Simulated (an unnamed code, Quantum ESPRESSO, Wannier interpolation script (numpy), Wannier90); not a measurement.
# 1 ML V on Ru(0001), fcc site, 1 substrate layers: intrinsic Hall effects, part 3 of 3

Wanted: a Wannier model of 1 ML V on Ru(0001), fcc site, 1 substrate layers with spin–orbit coupling, checked against the run, and its Hall response.

Quantum ESPRESSO and Wannier90; PBE, plane waves, spinors with spin–orbit coupling; Wannier interpolation.

So far. Step 2 (The state with spin–orbit coupling): The run ends ferromagnetic; some typed moments changed sign, turned or fell under 0.15 μB.

### Step 9. Berry-phase sums

Level of this step: Wannier interpolation of PBE plane-wave DFT on spinors with spin-orbit coupling, PseudoDojo norm-conserving fully relativistic potentials; rigid bands, intrinsic parts; majority spin along the axis (Wannier interpolation script (numpy)).

The Berry curvature peaks sharply where spin–orbit coupling splits states near the Fermi energy, so the sum is repeated on finer meshes, and a temperature smooths the occupation step.

A script takes Wannier90's subspace and gauge as they are, with no iterations of its own, and reads the exact spin matrices. Pairs of states closer than 0.02 eV are damped in the spin and orbital sums (the key broadening serves the optics alone). Meshes are rounded to multiples of the Wannier mesh, and the results are averaged over the point group, which imposes its zeros and equalities. The key l_leaves_out drops the listed p shells from the orbital operator. The cell holds 16.2 Å along the normal, vacuum included. Logs give S/cm of that cell; tables and results give the sheet's conductance, and components with a current or field along the normal have no meaning. The axis is that of the majority spin, which the programs print as a positive magnetization.

Input file berry.in:

```
seed = w
model = wannier90
reduce_mesh = true
fermi_energy = 2.04223
temperature = 300
threads = 2
electrons = 13
moments = -0.000 -0.000 -0.053  0.000 -0.000 1.041
meshes = 54 54 1  114 114 1  168 168 1
outer_window = -4.16 41.73
frozen_window = -4.16 5.04
l_leaves_out = 2 5  # p shells of the metals
broadening = 0.05
plane = -0.5 -0.5 -0.0  1 0 0  0 1 0
plane_points = 61
node_window = 0.2
node_mesh = 14
```

The run is started by

```
> python berry.py berry.in
```

What it wrote:

```text
Wannier interpolation of Berry-phase quantities

 bands 160, functions 36, k-points 36 (6 6 1), neighbours 8
 states in the outer window: 126 to 159; frozen: 20 to 26
 subspace: Omega_I = 29.7983 A^2 [...]; least singular value of the projections 4.72e-02; [...]; share on the trial orbitals 0.9675
 total spread 55.5719 A^2
   n      centre (A)                     spread (A^2)
   1    0.0000    0.0000    7.0514     2.3691
   2    0.0000    0.0000    7.0520     2.3589
   3    0.0000    0.0000    6.6364     2.3298
   4    0.0000    0.0000    6.6014     2.3671
   5    0.0000   -0.0601    6.9187     2.4127
   6    0.0000   -0.0538    6.9290     2.4143
[...]
sums are averaged over 6 operations of the point group (3 with time reversal)
 Fermi level of the model for 13 electrons at 300 K: 2.0829 eV (+41 meV from the typed one)
 model ready after 5 s

 anomalous Hall conductivity at the Fermi level (S/cm)
   mesh            T = 0: yz          zx          xy    |  T: yz          zx          xy       seconds   points summed
   54   54    1          0.0         0.0      -138.7  |         0.0         0.0         5.5       4.0      2916
  114  114    1          0.0         0.0      -379.3  |         0.0         0.0         6.3       3.5      2520
  168  168    1          0.0         0.0      -261.5  |         0.0         0.0         8.0       6.5      5220
 mesh 54 54 1: spin Hall z:xy x:yz y:zx       1.9       8.9     -15.5; orbital    1825.5    -182.6     494.2; Nernst   0.000   0.000   0.890
 mesh 114 114 1: spin Hall z:xy x:yz y:zx       3.6       8.9     -15.4; orbital    1832.4    -182.4     498.0; Nernst   0.000   0.000   1.274
 mesh 168 168 1: spin Hall z:xy x:yz y:zx       3.5       8.9     -15.4; orbital    1832.0    -182.4     499.1; Nernst   0.000   0.000   1.195
 largest part removed by the averaging on the shifted mesh 54 54 1 (noise of model and mesh): ahc 1, shc 16, ohc 58

 at the Fermi level, T = 300 K: states below 13.000, density of states 2.514 /eV a cell
 anomalous Nernst conductivity yz zx xy (A/(m K)):     0.000     0.000     1.195
 plasma energies xx yy zz (eV):    3.474    3.474    0.000
 spin moment of the model (muB):    0.000    0.000    1.408
 orbital moment about the atoms (muB):   0.0000   0.0000  -0.0330
 spin Hall conductivity ((hbar/e) S/cm); rows current, columns field
   x        29.1        0.0        0.0
             0.0      -29.1        8.9
             0.0       15.4        0.0
   y         0.0      -29.1       -8.9
           -29.1        0.0        0.0
           -15.4        0.0        0.0
   z         0.0        3.5        0.0
            -3.5        0.0        0.0
             0.0        0.0        0.0
 orbital (atom-centred) Hall conductivity ((hbar/e) S/cm); rows current, columns field
   x       127.6        0.0        0.0
             0.0     -127.6     -182.4
             0.0     -499.1        0.0
   y         0.0     -127.6      182.4
          -127.6        0.0        0.0
           499.1        0.0        0.0
   z         0.0     1832.0        0.0
         -1832.0        0.0        0.0
             0.0        0.0        0.0
 Berry curvature dipole D_ab:   0.0000  -0.0102   0.0000   0.0102   0.0000   0.0000   0.0000   0.0000   0.0000

[...]
curvature map on 61 x 61 points: largest |Omega| x y z (A^2)       16.0       18.2      910.8

 touching points of neighbouring bands within 0.2 eV: 0 found (1 s; the search isn't exhaustive)
    k (fractional)              lower band  E-EF (eV)  Chern number

 done after 23 s
```

It took 23 s on 2 threads of Arm Neoverse V2, shared host; peak memory 0.59 GiB.

Counting electrons on the dense mesh moves the Fermi energy by +41 meV from the typed one; the mesh and smearing of the self-consistent run and the miss of the model all enter. All sums of the script use the moved value.

The model follows the run's bands within 1.5 eV of the Fermi energy to 7 meV r.m.s. and 43 meV at worst, inside the 50 and 400 meV that were set as limits.

On the meshes from coarse to fine the Hall conductance at 300 K reads 0.023, 0.026 and 0.034 e²/h. The value is small, and the last step changes it by about 0.007.

On the meshes from coarse to fine the spin Hall component z:xy at 300 K reads 0.008, 0.015 and 0.015 (hbar/e) e²/h. The value is small.

T = 300 K, mesh [168, 168, 1]. Table of anomalous Hall conductivity, xy by shift of the Fermi energy, zero at the neutral filling:

```csv
shift of the Fermi energy (eV),"anomalous Hall conductivity, xy (e²/h)"
-1.50,0.035
-1.35,0.019
-1.20,0.241
-1.05,-0.285
-0.95,-1.16
-0.80,-0.049
-0.65,0.274
-0.50,0.714
-0.35,1.22
-0.20,0.528
-0.05,0.326
0.00,0.033
0.05,-0.291
0.20,-0.994
0.35,-0.433
0.50,-0.729
0.65,-0.126
0.80,-0.979
0.95,-0.459
1.05,-0.287
1.20,-0.101
1.35,-1.05
1.50,-0.136
```

T = 300 K, mesh [168, 168, 1]. Table of anomalous Nernst conductivity, xy by shift of the Fermi energy, zero at the neutral filling:

```csv
shift of the Fermi energy (eV),"anomalous Nernst conductivity, xy (nA/K)"
-1.50,-0.316
-1.40,0.063
-1.35,0.813
-1.25,-1.13
-1.20,-5.64
-1.10,4.57
-1.00,2.16
-0.95,1.05
-0.85,-3.50
-0.75,-0.845
-0.70,-0.494
-0.60,-0.837
-0.55,-0.985
-0.45,-3.03
-0.35,1.28
-0.30,1.12
-0.20,1.87
-0.10,-0.308
-0.05,0.667
0.00,1.94
0.05,1.75
0.10,2.61
0.20,-3.67
0.30,0.402
0.35,0.29
0.45,0.722
0.55,-1.01
0.60,-1.29
0.70,1.2
0.75,2.85
0.85,-0.567
0.95,-1.44
1.00,-0.371
1.10,-0.201
1.20,-0.33
1.25,1.33
1.35,1.51
1.40,-1.25
1.50,-1.89
```

Bands and moments of 0 K. The anomalous Nernst conductivity, xy by T:

```csv
T (K),"anomalous Nernst conductivity, xy (nA/K)"
50,1.64
100,1.89
150,1.92
200,1.89
300,1.94
400,2.11
500,2.34
```

T = 300 K, mesh [168, 168, 1]. Spin Hall conductivity, z:xy against shift of the Fermi energy, zero at the neutral filling:

```csv
shift of the Fermi energy (eV),"spin Hall conductivity, z:xy ((hbar/e) e²/h)"
-1.50,-0.103
-1.40,0.148
-1.35,0.181
-1.25,0.143
-1.20,-0.194
-1.10,-0.54
-1.00,-0.082
-0.95,0.107
-0.85,0.747
-0.75,0.516
-0.70,0.266
-0.60,0.297
-0.55,0.333
-0.45,0.102
-0.35,0.311
-0.30,0.38
-0.20,-0.037
-0.10,-0.021
-0.05,0.043
0.00,0.015
0.05,0.019
0.10,-0.022
0.20,0.2
0.30,0.15
0.35,-0.019
0.45,-0.192
0.55,-0.297
0.60,-0.255
0.70,-0.192
0.75,-0.012
0.85,-0.046
0.95,-0.118
1.00,-0.049
1.10,0.069
1.20,0.046
1.25,0.122
1.35,0.672
1.40,0.682
1.50,0.434
```

Sign(Ω) log10(1 + |Ω|/Å²), Ω along z of the filled states over k along [1.0, 0.0, 0.0] and k along [0.0, 1.0, 0.0].

Ten even steps from '_' (-1.89) to '@' (1.51), each cell a mean:
```
++++++++++++==..::==++****++++++++++====++##@@##**====++++++
++++++**++++====--==++++++**++++++++++====********++====++++
======++====================++++======--==++********++======
==++++**++====================****++====++**************++==
**++++****++==--==******++====++****++++**####**************
##****++++++==++%%@@@@@@@@@@##++==++++++**%%%%##************
**********==----**********++****----==****##%%##**++++++++**
++++++******--__--**++========++==__::++****++**++==----====
====++++++==::__..****++====++++**==____--==++++++====++++==
++==++****++--..::****####++++####**++::..--++****++==++++++
++++++++**++==++********##%%%%%%##******++**==****++++++++++
++++++**++==--++%%**++==++++##@@**++====++**##======++**++++
++++++**++====--**@@##++====++%%##++======##@@**--====++++++
**++++**++++======**@@@@**==++**##**++====%%@@##======++++**
**######**++========++%%@@**++********++++##@@%%========++++
==++++++++==------======**%%##**++----==++**@@**======----==
============--::::==++======++++::______..==++==========----
==============----==++++==----++==----==----==++======++++==
++++==============++****======****++++****++++****++==++++++
++****++==========**##******++++****++++****++++**++++**++++
++++****++========**##**++++++++====++++**##**++++====++++++
++++++****==--::--++**++++++++++++====++**%%@@**++====++++++
```
Columns: k along [1.0, 0.0, 0.0] from -0.5 to 0.5; rows upwards: k along [0.0, 1.0, 0.0] from -0.5 to 0.5.

### Step 10. Outcome

- state: ferromagnetic
- anomalous Hall conductivity at 300 K, σ_xy: 0.034 e²/h
- anomalous Nernst conductivity at 300 K, α_xy: 1.94 nA/K
- spin Hall conductivity z:xy (spin:current,field) at 300 K: 0.015 (hbar/e) e²/h
- Wannier functions: 36, miss along the path 7 meV r.m.s. near the Fermi energy

At 300 K the intrinsic Hall conductivity of the sheet is 0.034 e²/h (in doubt, see below). The spin Hall conductivity z:xy is 0.015 (hbar/e) e²/h. In doubt: the Hall value (on a common mesh the model from a second program gives -0.225 against 0.0336 for one component) and the spin Hall value (on the coarsest mesh the averaging over the point group removed a part that isn't small against it). A shift of the Fermi energy by ±0.1 eV moves the largest component between -0.646 and 0.326 e²/h, so doping, disorder or another functional can change it much. The curvature is concentrated in small spots (up to 911 Å² on the map), which is why the sums need dense meshes. In the results only the spin Hall component with the spin along the moments is given; where spin–orbit splittings are small, it also hangs on the damping of close pairs (0.02 eV here). Only the intrinsic part is computed; wherever there are carriers, scattering adds side-jump and skew parts of either sign. The typed pattern was not held in full, so the values belong to the state that it reached, which need be neither the lowest nor the measured one. The atoms were not relaxed.

[Logs and program files are shortened in this print: banners, set-up blocks, solver, clock and traceback lines can be left out without a mark of their own.]

[Logs are printed without paths, hosts, clocks, repeated set-up lines and the standing remarks that a program may print on its own settings, such as how far it seeks lower states.]

[Hosts, paths, dates, database ids (printed as entryN), source tags and the programs' standing remarks are cut or masked in the printed files.]

[Where a cell is said to come from a database of computed structures, the database is the Materials Project.]

[Lattice constants of own cells that a recipe calls measured were typed without a cited source.]

[This study's Quantum ESPRESSO runs used version 7.5.]
